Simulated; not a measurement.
# OCH3 on Cu(110), longbridge start, 2x2 cell: work function, bands and core levels, part 2 of 4

Aim: how the adsorbate changes the work function, the valence spectrum and the core levels in OCH3 on Cu(110), longbridge start, 2x2 cell.

DFT, PBE, plane-wave PAW, scalar-relativistic; PAW set soft_1.

So far, work function, upper face (eV): step 2 (the clean face) 4.39.

## 3. Relaxing the atoms

System of this step: Cu20H3CO. The cell holds 25 atoms: 3 H, 1 C, 1 O and 20 Cu. Its edges and angles: a = 7.260 Å, b = 5.134 Å, c = 22.934 Å, α = 90.0°, β = 90.0°, γ = 90.0°. It derives from Cu. How the cell was made: adsorbate; added: OCH3; site: longbridge; coverage 0.25 monolayer; cell: 2x2; on one face. Regions: ad, 5 atoms (3 H, 1 C and 1 O); L1, 4 atoms (4 Cu); L2, 4 atoms (4 Cu); L3, 4 atoms (4 Cu); rest, 8 atoms (8 Cu). Vacuum lies along c.

The cut or typed positions aren't at rest, and spectra shift with geometry, so the relaxation comes first. 12 atoms are held to stand for the bulk. A dipole correction cancels the field between unlike faces.

Contents of input.yaml:

```yaml
crystal:
  lattice:
    - [7.26, 0.0, 0.0]
    - [0.0, 5.1335952314, 0.0]
    - [0.0, 0.0, 22.9335952314]
  atoms:
    - { symbol: H, position: [0.392345901, 0.0, 0.672968851] }
    - { symbol: H, position: [0.179832895, 0.173367778, 0.672968851] }
    - { symbol: H, position: [0.181011256, 0.826632222, 0.672968851] }
    - { symbol: C, position: [0.252244445, 0.0, 0.656399273] }
    - { symbol: O, position: [0.251863586, 0.0, 0.594481375] }
    - { symbol: Cu, position: [0.0, 0.0, 0.550877222] }
    - { symbol: Cu, position: [0.5, 0.0, 0.550877222] }
    - { symbol: Cu, position: [0.0, 0.5, 0.550877222] }
    - { symbol: Cu, position: [0.5, 0.5, 0.550877222] }
    - { symbol: Cu, position: [0.25, 0.25, 0.494915704] }
    - { symbol: Cu, position: [0.75, 0.25, 0.494915704] }
    - { symbol: Cu, position: [0.25, 0.75, 0.494915704] }
    - { symbol: Cu, position: [0.75, 0.75, 0.494915704] }
    - { symbol: Cu, position: [0.0, 0.0, 0.438954186] }
    - { symbol: Cu, position: [0.5, 0.0, 0.438954186] }
    - { symbol: Cu, position: [0.0, 0.5, 0.438954186] }
    - { symbol: Cu, position: [0.5, 0.5, 0.438954186] }
    - { symbol: Cu, position: [0.25, 0.25, 0.382992667] }
    - { symbol: Cu, position: [0.75, 0.25, 0.382992667] }
    - { symbol: Cu, position: [0.25, 0.75, 0.382992667] }
    - { symbol: Cu, position: [0.75, 0.75, 0.382992667] }
    - { symbol: Cu, position: [0.0, 0.0, 0.327031149] }
    - { symbol: Cu, position: [0.5, 0.0, 0.327031149] }
    - { symbol: Cu, position: [0.0, 0.5, 0.327031149] }
    - { symbol: Cu, position: [0.5, 0.5, 0.327031149] }
kpoints:
  mp_grid: { grid: [4, 6, 1] }
scf:
  occupations: { method: fermi_dirac, width: 0.05 }
  n_extra_bands: 19
hamiltonian:
  xc: pbe
  pseudopotentials: { kind: paw, paw: { folder: soft_1 } }
output:
  forces: true
  write_potential: true
  volumetric_format: []
efield:
  axis: 3
  dipole_correction: true
relax:
  f_tol: 0.03
  max_steps: 45
  constraints: [{ sites: [13, 14, 15, 16, 17, 18, 19, 20, 21, 22, 23, 24] }]
```

Launch:

```sh
$ dft run input.yaml --threads 8 --pin off --max-ram 40960MiB --backend cuda --events-out ev --progress --plain --runs-dir out
```

Numbers of over 12 decimals in the logs are rounded to 6 here.

The program printed:

```text
[...]
concurrent solve slots: 7 of 8 are kept, ahead of what memory takes: no pass of the eigensolver takes more rounds on 7
[...]
Crystal: 25 atoms, lattice volume = 854.733 Å³
Basis set: ecut = 420 eV, 16721 PW (Γ), exchange–correlation on 100×72×320 points (8 copies of the dense FFT grid, shifted against one another)
Bands: 216, of which v1, the nominal top of the filled ones, is band 197 counted from 1 (196 counted from 0)
Symmetry: 1 space group operations
[...]
k-points: 14 of 24 (time reversal used)
[...]
SCF iter   1: F=—  HF=-133380.875777 eV  |F-HF|=—  |Δ(HF+E_count)|=         —  Δρ=1.34e-1  dr2=1.00e2  ethr=3.10e-3  p=0.000 e·Å  D=9.69e-6 V/Å  ΔV_dip=-0.00 eV  dr2_dipole=2.56e-1  V_vac-E_F(+/−)=4.37/4.37 eV  ⟨swp⟩=7.2  Hψ=12675  notcnv=0  defer=6
[...]
SCF iter   2: F=—  HF=-133481.140344 eV  |F-HF|=—  |Δ(HF+E_count)|=    1.00e2  Δρ=2.73e-1  dr2=3.59e2  ethr=3.10e-3  p=0.295 e·Å  D=6.26e-2 V/Å  ΔV_dip=-1.43 eV  dr2_dipole=5.49e-1  V_vac-E_F(+/−)=1.66/3.09 eV  ⟨swp⟩=4.0  Hψ=10032  notcnv=0  defer=96  recentre
[...]
SCF iter  10: F=-133361.778180 eV  HF=-133361.778163 eV  |F-HF|=1.68e-5  |Δ(HF+E_count)|=   1.72e-5  Δρ=5.67e-5  dr2=1.80e-5  ethr=5.73e-9  p=0.103 e·Å  D=2.18e-2 V/Å  ΔV_dip=-0.50 eV  dr2_dipole=1.51e-10  V_vac-E_F(+/−)=3.87/4.37 eV  ⟨swp⟩=12.0  Hψ=41815  notcnv=0
SCF 1 converged in 10 iterations: F = -133361.778180 eV  dr2 = 1.80e-5
[...]
relax step   1: F+E_penalty+E_count = -133361.77818007 eV  Δ(F+E_penalty+E_count) = +0.000e0 eV  max|allowed force component| = 5.189e-1 eV/Å  Δτ_max = 0.0000 Å  (10 SCF iters, dr2 threshold 2.25e-5 eV, accepted)
[...]
SCF 2 converged in 7 iterations: F = -133361.874972 eV  dr2 = 2.81e-6
relax step   2: F+E_penalty+E_count = -133361.87497243 eV  Δ(F+E_penalty+E_count) = -9.679e-2 eV  max|allowed force component| = 3.215e-1 eV/Å  Δτ_max = 0.0685 Å  (7 SCF iters, dr2 threshold 1.68e-5 eV, accepted)
[...]
SCF 3 converged in 9 iterations: F = -133361.956590 eV  dr2 = 2.54e-6
[...]
relax step   3: F+E_penalty+E_count = -133361.95658954 eV  Δ(F+E_penalty+E_count) = -8.162e-2 eV  max|allowed force component| = 1.741e-1 eV/Å  Δτ_max = 0.1339 Å  (9 SCF iters, dr2 threshold 6.46e-6 eV, accepted)
[...]
relax step   4: F+E_penalty+E_count = -133361.96344179 eV  Δ(F+E_penalty+E_count) = -6.852e-3 eV  max|allowed force component| = 2.506e-1 eV/Å  Δτ_max = 0.0566 Å  (6 SCF iters, dr2 threshold 8.89e-6 eV, accepted)
[...]
relax step   5: F+E_penalty+E_count = -133361.96561994 eV  Δ(F+E_penalty+E_count) = -2.178e-3 eV  max|allowed force component| = 5.042e-2 eV/Å  Δτ_max = 0.0110 Å  (5 SCF iters, dr2 threshold 1.84e-5 eV, accepted)
[...]
SCF 6 converged in 7 iterations: F = -133361.965700 eV  dr2 = 8.81e-9
relax step   6: F+E_penalty+E_count = -133361.96570045 eV  Δ(F+E_penalty+E_count) = -8.051e-5 eV  max|allowed force component| = 3.470e-3 eV/Å  Δτ_max = 0.0046 Å  (7 SCF iters, accepted)
[...]
SCF converged after 7 iterations
[...]
--- Relaxed structure (6 steps of the walk, 6 accepted, 0 SCFs on fresh bases) ---
  F+E_penalty+E_count = -133361.96570045 eV   max|allowed force component| = 3.470e-3 eV/Å
  atoms:
    - { symbol: H, position: [0.389799, 0.000331607, 0.682606] }
    - { symbol: H, position: [0.176728, 0.173213, 0.682133] }
    - { symbol: H, position: [0.177700, 0.825066, 0.681991] }
    - { symbol: C, position: [0.248579, -0.000322387, 0.665086] }
    - { symbol: O, position: [0.250804, 0.00025144, 0.602947] }
    - { symbol: Cu, position: [0.019969, 4.498244643408507e-6, 0.552653] }
    - { symbol: Cu, position: [0.480597, -3.1238760453194048e-6, 0.552497] }
    - { symbol: Cu, position: [-0.00128375, 0.500004, 0.546037] }
    - { symbol: Cu, position: [0.501118, 0.500000, 0.546116] }
    - { symbol: Cu, position: [0.249987, 0.256149, 0.492326] }
    - { symbol: Cu, position: [0.750005, 0.241151, 0.499296] }
    - { symbol: Cu, position: [0.249988, 0.743877, 0.492335] }
    - { symbol: Cu, position: [0.750005, 0.758851, 0.499296] }
    - { symbol: Cu, position: [0.0, 0.0, 0.438954] }
    - { symbol: Cu, position: [0.5, 0.0, 0.438954] }
    - { symbol: Cu, position: [0.0, 0.5, 0.438954] }
    - { symbol: Cu, position: [0.5, 0.5, 0.438954] }
    - { symbol: Cu, position: [0.25, 0.25, 0.382993] }
    - { symbol: Cu, position: [0.750000, 0.25, 0.382993] }
    - { symbol: Cu, position: [0.25, 0.75, 0.382993] }
    - { symbol: Cu, position: [0.750000, 0.75, 0.382993] }
    - { symbol: Cu, position: [0.0, 0.0, 0.327031149] }
    - { symbol: Cu, position: [0.5, 0.0, 0.327031149] }
    - { symbol: Cu, position: [0.0, 0.5, 0.327031149] }
    - { symbol: Cu, position: [0.5, 0.5, 0.327031149] }
```

Run time: 11 s. Hardware: 1 × NVIDIA GB200 with 8 threads of Arm Neoverse V2, shared host; peak memory 1.8 GiB; 37 s of CPU time.

This run has no spin polarisation although its electron count is odd.

The steps of the relaxation:

```
step  energy less that of the first step (eV)  largest force component (eV/Å)
   1                                   0.0000                          0.5189
   2                                  -0.0968                          0.3215
   3                                  -0.1784                          0.1741
   4                                  -0.1853                          0.2506
   5                                  -0.1874                          0.0504
   6                                  -0.1875                          0.0035
```

The atoms that moved most (Å):

| atom | dx | dy | dz | length |
| --- | --- | --- | --- | --- |
| H1 | -0.018 | 0.002 | 0.221 | 0.222 |
| H2 | -0.023 | -0.001 | 0.210 | 0.211 |
| H3 | -0.024 | -0.008 | 0.207 | 0.208 |
| C4 | -0.027 | -0.002 | 0.199 | 0.201 |
| O5 | -0.008 | 0.001 | 0.194 | 0.194 |
| Cu6 | 0.145 | 0.000 | 0.041 | 0.151 |
| Cu7 | -0.141 | 0.000 | 0.037 | 0.146 |
| Cu8 | -0.009 | 0.000 | -0.111 | 0.111 |

This step gave:

```
free energy               : -133361.9657 eV
energy at zero smearing   : -133361.9257 eV
smearing term TS          : 0.07991 eV
Fermi energy              : 1.773 eV
symmetry operations       : 1
work function, upper face : 4.002 eV
work function, lower face : 4.416 eV
```

The relaxation ends 7.5 meV an atom lower, with a largest force component of 0.0035 eV/Å on the free atoms. For the work function, upper face, step 2 gave 4.39 eV; this run, with 25 atoms, gives 4.00 eV (-9 %).

## 4. Bands by layer

The main run: bands along the zone's path, each state's share in the top and middle regions, the DOS and the planar potential. The cell holds 4 small cells, so the bands are unfolded.

Contents of input.yaml:

```yaml
crystal:
  lattice:
    - [7.26, 0.0, 0.0]
    - [0.0, 5.1335952314, 0.0]
    - [0.0, 0.0, 22.9335952314]
  atoms:
    - { symbol: H, position: [0.3897989673, 0.0003316066, 0.6826062839] }
    - { symbol: H, position: [0.1767282334, 0.1732132267, 0.682132945] }
    - { symbol: H, position: [0.1776997494, 0.8250657061, 0.6819910702] }
    - { symbol: C, position: [0.2485786937, -0.000322387, 0.6650856725] }
    - { symbol: O, position: [0.2508043031, 0.0002514398, 0.602946669] }
    - { symbol: Cu, position: [0.0199693548, 4.4982e-06, 0.5526531656] }
    - { symbol: Cu, position: [0.4805971851, -3.1239e-06, 0.5524969656] }
    - { symbol: Cu, position: [-0.0012837478, 0.5000044303, 0.5460373709] }
    - { symbol: Cu, position: [0.5011176248, 0.4999996602, 0.5461155415] }
    - { symbol: Cu, position: [0.2499871322, 0.2561492493, 0.4923256978] }
    - { symbol: Cu, position: [0.7500047362, 0.2411512473, 0.4992956972] }
    - { symbol: Cu, position: [0.2499875541, 0.7438774477, 0.4923349719] }
    - { symbol: Cu, position: [0.7500050651, 0.7588513405, 0.4992964139] }
    - { symbol: Cu, position: [0.0, 0.0, 0.438954186] }
    - { symbol: Cu, position: [0.5, 0.0, 0.438954186] }
    - { symbol: Cu, position: [0.0, 0.5, 0.438954186] }
    - { symbol: Cu, position: [0.5, 0.5, 0.438954186] }
    - { symbol: Cu, position: [0.25, 0.25, 0.382992667] }
    - { symbol: Cu, position: [0.75, 0.25, 0.382992667] }
    - { symbol: Cu, position: [0.25, 0.75, 0.382992667] }
    - { symbol: Cu, position: [0.75, 0.75, 0.382992667] }
    - { symbol: Cu, position: [0.0, 0.0, 0.327031149] }
    - { symbol: Cu, position: [0.5, 0.0, 0.327031149] }
    - { symbol: Cu, position: [0.0, 0.5, 0.327031149] }
    - { symbol: Cu, position: [0.5, 0.5, 0.327031149] }
kpoints:
  mp_grid: { grid: [6, 8, 1] }
scf:
  occupations: { method: fermi_dirac, width: 0.05 }
  n_extra_bands: 23
hamiltonian:
  xc: pbe
  pseudopotentials: { kind: paw, paw: { folder: soft_1 } }
output:
  forces: true
  write_potential: true
  volumetric_format: []
  dos:
    projected:
      site_lists:
        adsorbate: [0, 1, 2, 3, 4]
        layer_1: [5, 6, 7, 8]
        layer_2: [9, 10, 11, 12]
        layer_3: [13, 14, 15, 16]
        other_layers: [17, 18, 19, 20, 21, 22, 23, 24]
    de: 0.05
    e_range: [-30, 12]
    method: { smearing: { sigma: 0.15, scheme: gaussian } }
  eigenstates:
    kpoints:
      - [0.0, 0.0, 0.0]
      - [-0.125, 0.0, 0.0]
      - [-0.25, 0.0, 0.0]
      - [-0.375, 0.0, 0.0]
      - [0.5, 0.0, 0.0]
      - [0.375, 0.0, 0.0]
      # [... 9 more points ...]
      - [0.0, -0.2, 0.0]
      - [0.0, -0.1, 0.0]
    e_range: [-8.0, 4.0]
    unfold:
      supercell_matrix: [[2, 0, 0], [0, 2, 0], [0, 0, 1]]
      layers:
        axis: 3
        edges: [0.152615, 0.42732, 0.42742, 0.577697, 0.577797, 0.85702]
efield:
  axis: 3
  dipole_correction: true
```

The program printed:

```text
[...]
Crystal: 25 atoms, lattice volume = 854.733 Å³
Basis set: ecut = 420 eV, 16721 PW (Γ), exchange–correlation on 100×72×320 points (8 copies of the dense FFT grid, shifted against one another)
Bands: 220, of which v1, the nominal top of the filled ones, is band 197 counted from 1 (196 counted from 0)
Symmetry: 1 space group operations
[...]
k-points: 26 of 48 (time reversal used)
[...]
SCF iter   1: F=—  HF=-133381.099814 eV  |F-HF|=—  |Δ(HF+E_count)|=         —  Δρ=1.33e-1  dr2=9.98e1  ethr=3.10e-3  p=0.000 e·Å  D=6.73e-7 V/Å  ΔV_dip=-0.00 eV  dr2_dipole=3.38e-1  V_vac-E_F(+/−)=4.39/4.39 eV  ⟨swp⟩=7.2  Hψ=23573  notcnv=0  defer=74
[...]
SCF iter   5: F=—  HF=-133362.001770 eV  |F-HF|=—  |Δ(HF+E_count)|=   1.25e-1  Δρ=5.35e-3  dr2=1.92e-1  ethr=2.38e-4  p=0.106 e·Å  D=2.25e-2 V/Å  ΔV_dip=-0.52 eV  dr2_dipole=4.46e-3  V_vac-E_F(+/−)=3.90/4.42 eV  ⟨swp⟩=2.0  Hψ=10796  notcnv=0  defer=311
[...]
SCF 1 converged in 15 iterations: F = -133362.003223 eV  dr2 = 1.90e-8
[...]
SCF converged after 15 iterations
[...]
```

The job ended after 9.5 s (1 × NVIDIA GB200 with 8 threads; peak memory 3.9 GiB; 34 s of CPU time).

This step gave:

- free energy: -133362.0032 eV
- energy at zero smearing: -133361.9668 eV
- smearing term TS: 0.07293 eV
- Fermi energy: 1.786 eV
- DOS at the Fermi level: 8.563 states/eV/cell
- work function, upper face: 3.986 eV
- work function, lower face: 4.396 eV

A(k,E), total over k along the path and E. Zero: Fermi level.

Values in eV⁻¹, 12 rows by 16 columns, each cell a mean:
```
0.9 0.9 0.6 0.9 0.5 0.5 0.6 1.1 1.0 0.8 1.6 1.1 0.9 1.2 0.9 0.8
1.1 1.1 1.1 0.6 0.7 0.6 0.3 1.2 1.4 1.7 0.5 0.4 1.0 0.7 1.3 1.2
0.7 0.9 1.1 0.8 0.7 0.4 0.7 1.1 1.8 1.5 1.7 1.6 0.9 1.2 0.8 0.8
1.6 1.7 1.0 0.8 0.9 1.2 1.0 1.7 1.9 1.5 1.1 1.1 1.9 1.7 1.8 1.5
6.7 5.6 5.4 5.5 5.2 4.7 5.8 6.5 6.0 5.3 5.3 5.4 4.4 4.1 4.9 6.6
9.2 9.5 9.4 9.5 9.7 9.8 9.4 7.9 7.8 8.0 7.4 7.1 8.0 9.0 9.5 9.2
8.1 8.1 8.1 7.5 7.3 7.0 6.0 5.5 5.6 6.5 7.7 8.3 8.5 9.0 8.6 8.1
2.4 2.9 3.5 3.8 4.4 5.3 5.5 5.3 5.1 4.9 4.9 4.7 4.9 4.6 3.3 2.4
2.6 2.4 2.0 1.9 1.6 1.1 1.7 2.8 3.1 2.9 2.3 2.2 2.2 2.3 2.3 2.7
1.7 1.2 0.7 0.5 0.6 1.0 0.8 0.7 0.4 0.4 0.4 0.4 0.4 0.7 1.9 1.9
1.3 0.9 1.1 1.1 1.0 0.9 1.2 0.7 0.7 0.7 0.7 0.7 0.7 0.7 0.8 1.2
0.5 1.0 0.5 0.6 0.5 0.9 0.4 0.3 0.3 0.2 0.3 0.3 0.3 0.3 0.3 0.4
```
Columns: k along the path (Å⁻¹) from 0 to 4.18 (not evenly spaced); rows upwards: E (eV) from -7.7 to 2.65.

A(k,E), top over k along the path and E. Zero: Fermi level.

Ten even steps from '0' (0.027 eV⁻¹) to '9' (0.713 eV⁻¹), each cell a mean:
```
3351012222100020000010001211001101443
2311100100001310011100010001000220022
0012220000113000000001100000100011100
1000223222220000101000000000000000001
0000011111100001000000000000000000000
0000000001000010000000000001000000000
0001000000001210000000000000100100000
2111221222332111111111111111221111212
3333333333222222233333333333222222233
2222222222221112222222222222222222222
1122222222222222333333222222222211111
1112111111111222222222222111111221111
2221111222222222222222222222333332222
2223332222222222222223333222222222222
0010000000011110000000000000011111100
1100000000000000000000000000000000011
0000000000000000000000000000000000000
0000000000000000000000100000000000000
3332223333221122455555455555422112233
6666665555678988877677777777889988766
6655555555554344444444444444444455566
0000000000000000000000000000000000000
```
Columns: k along the path (Å⁻¹) from 0 to 4.18 (not evenly spaced); rows upwards: E (eV) from -7.7 to 2.65.

A(k,E), middle over k along the path and E. Zero: Fermi level.

Ten even steps from '_' (0.04 eV⁻¹) to '@' (5.82 eV⁻¹), each cell a mean:
```
________________________________________..______....______________________
________________________________........____....________________..________
____________..____________________________....__________..________________
__________________________________..........______________....____________
__________..________________________....______........____________________
......__..________________________..::::::::::::..........__......____....
__......__________________..______........______________..::..........____
::....::........................::::........................::::::::::::::
##****++++++++++++++++====++++**##########************++==------====++**##
%%%%@@@@%%%%%%%%%%%%%%%%%%%%@@@@@@%%%%%%%%%%%%%%%%####%%@@%%########%%%%%%
%%%%%%%%%%%%%%@@@@@@@@%%%%%%%%**++++++++********++++++++++**##%%%%@@%%%%%%
@@@@@@@@@@@@%%##############**++========++**##############%%%%%%%%@@@@@@@@
++++++++++++++************++++++++++++++++====++****##########%%##****++++
::::::::::----------====++****++================++++++++++**++==--::::::::
....::::------------------::----====++++++++++==--::::::::::::----::::....
::::::::::::::::::......____....::------------::::::::::::--::....::::::::
..::::____________________....__....________________________..::::........
....__..________________..______________________________________..::::....
::____________________________..____________________________________....::
__..________________________..____________________________________________
____..____________________..______________________________________________
______..________________..________________________________________________
```
Columns: k along the path (Å⁻¹) from 0 to 4.18 (not evenly spaced); rows upwards: E (eV) from -7.7 to 2.65.

A(k,E), bottom over k along the path and E. Zero: Fermi level.

Ten even steps from '0' (0.03 eV⁻¹) to '9' (5.17 eV⁻¹), each cell a mean:
```
0000000000000000000000002110101100000
0010100000000100110000120000000110000
0111001000000000010012200000100011110
1000111000000000112221000000011000111
0000010000000001001100011110001100000
0010100000000010012222221111101111000
0111000000001100011100000000111111110
2112111111111111221111111111112222222
8776656666544457766665555665432344578
7888788888899999999998887767898777887
8888877788777876555555555555456889888
8888887766666554333344667767788888888
4333344455555444544555556677666655444
1112223333445554444433334444454321111
1122222222221122333344432211111222211
2212111111000001122222211111122111222
1210000000000110100000000000000121111
1101000000001000000000000000000001211
1000011000100000000000000000000000011
0000000000000000000000000000000000000
0000000000000000000000000000000000000
0000000000000000000000000000000000000
```
Columns: k along the path (Å⁻¹) from 0 to 4.18 (not evenly spaced); rows upwards: E (eV) from -7.7 to 2.65.

[end of part 2 of 4]

[Logs are printed without paths, hosts, clocks, repeated set-up lines and the standing remarks that a program may print on its own settings, such as how far it seeks lower states.]

[Hosts, paths, dates, database ids (printed as entryN), source tags and the programs' standing remarks are cut or masked in the printed files.]

[Maps of the electrostatic potential energy from the program leave out the sawtooth potential of an applied field or a dipole correction, so their vacuum need not be flat; work functions include it.]
